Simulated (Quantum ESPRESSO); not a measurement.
# Calculated records

```
! title: In7GaP8 (In on 88 % of the Ga sites, one arrangement): unfolded bands
! method: DFT, LDA, plane waves, ultrasoft GBRV pseudopotentials, scalar-relativistic
! program: Quantum ESPRESSO 7.5
! settings of one run: cutoff 544.2 eV, 4×4×4 k-mesh, fd occupations, smearing width 0.02 eV, gbrv-lda-1.5, 95 bands, photon energies (21.2, 150, 1486.7, 5950, 8047.8) eV, gaussian fwhm 0.15 eV, lorentzian fwhm at zero 0.2 eV, lorentzian slope 0.08 eV per eV, sample temperature 300 K, light unpolarised, analyser angle 54.7 deg from the beam (unpolarised) or the polarisation (linear), emission gaussian fwhm 0.2 eV, DOS method Gaussian
! cost: 4 runs, 8 min in all on 8 MPI ranks of Arm Neoverse V2, shared host (the runs of this entry)
! notes: The structure was built from a prototype and need not be the compound’s stable phase. Spin–orbit coupling is left out, which matters for the heavy atoms here. Semilocal Kohn–Sham gaps are too small.
! least gap of the main run, on its meshes and path: 0.44 eV
! valence top among the solved points: 0.00 eV, weight 0.97 at (0.00, 0.00, 0.00) of the small cell's zone
! conduction bottom among the solved points: 0.44 eV, weight 0.85 at (0.00, 0.00, 0.00) of the small cell's zone
! weight of the stored levels near the edges (6 eV each way at most) held by levels of under half a state: 22 %, in 7.9 levels a point
CELL_PARAMETERS angstrom
0.00000 5.81675 5.81675
5.81675 0.00000 5.81675
5.81675 5.81675 0.00000
ATOMIC_POSITIONS crystal
In 0.00023 0.99977 0.00023
In 0.00023 0.99977 0.49977
Ga 0.00000 0.50000 0.00000
In 0.00023 0.50023 0.49977
In 0.49977 0.99977 0.00023
In 0.50000 0.00000 0.50000
In 0.49977 0.50023 0.00023
In 0.49977 0.50023 0.49977
P 0.11983 0.14051 0.11983
P 0.12520 0.12493 0.62493
P 0.11983 0.61983 0.11983
P 0.11983 0.61983 0.64051
P 0.62493 0.12493 0.12520
P 0.62493 0.12493 0.62493
P 0.64051 0.61983 0.11983
P 0.62493 0.62520 0.62493
```

[Logs are printed without paths, hosts, clocks, repeated set-up lines and the standing remarks that a program may print on its own settings, such as how far it seeks lower states.]

[Hosts, paths, dates, database ids (printed as entryN), source tags and the programs' standing remarks are cut or masked in the printed files.]

[Maps of the electrostatic potential energy from the unnamed code leave out the sawtooth potential of an applied field or a dipole correction, so their vacuum need not be flat; work functions include it.]
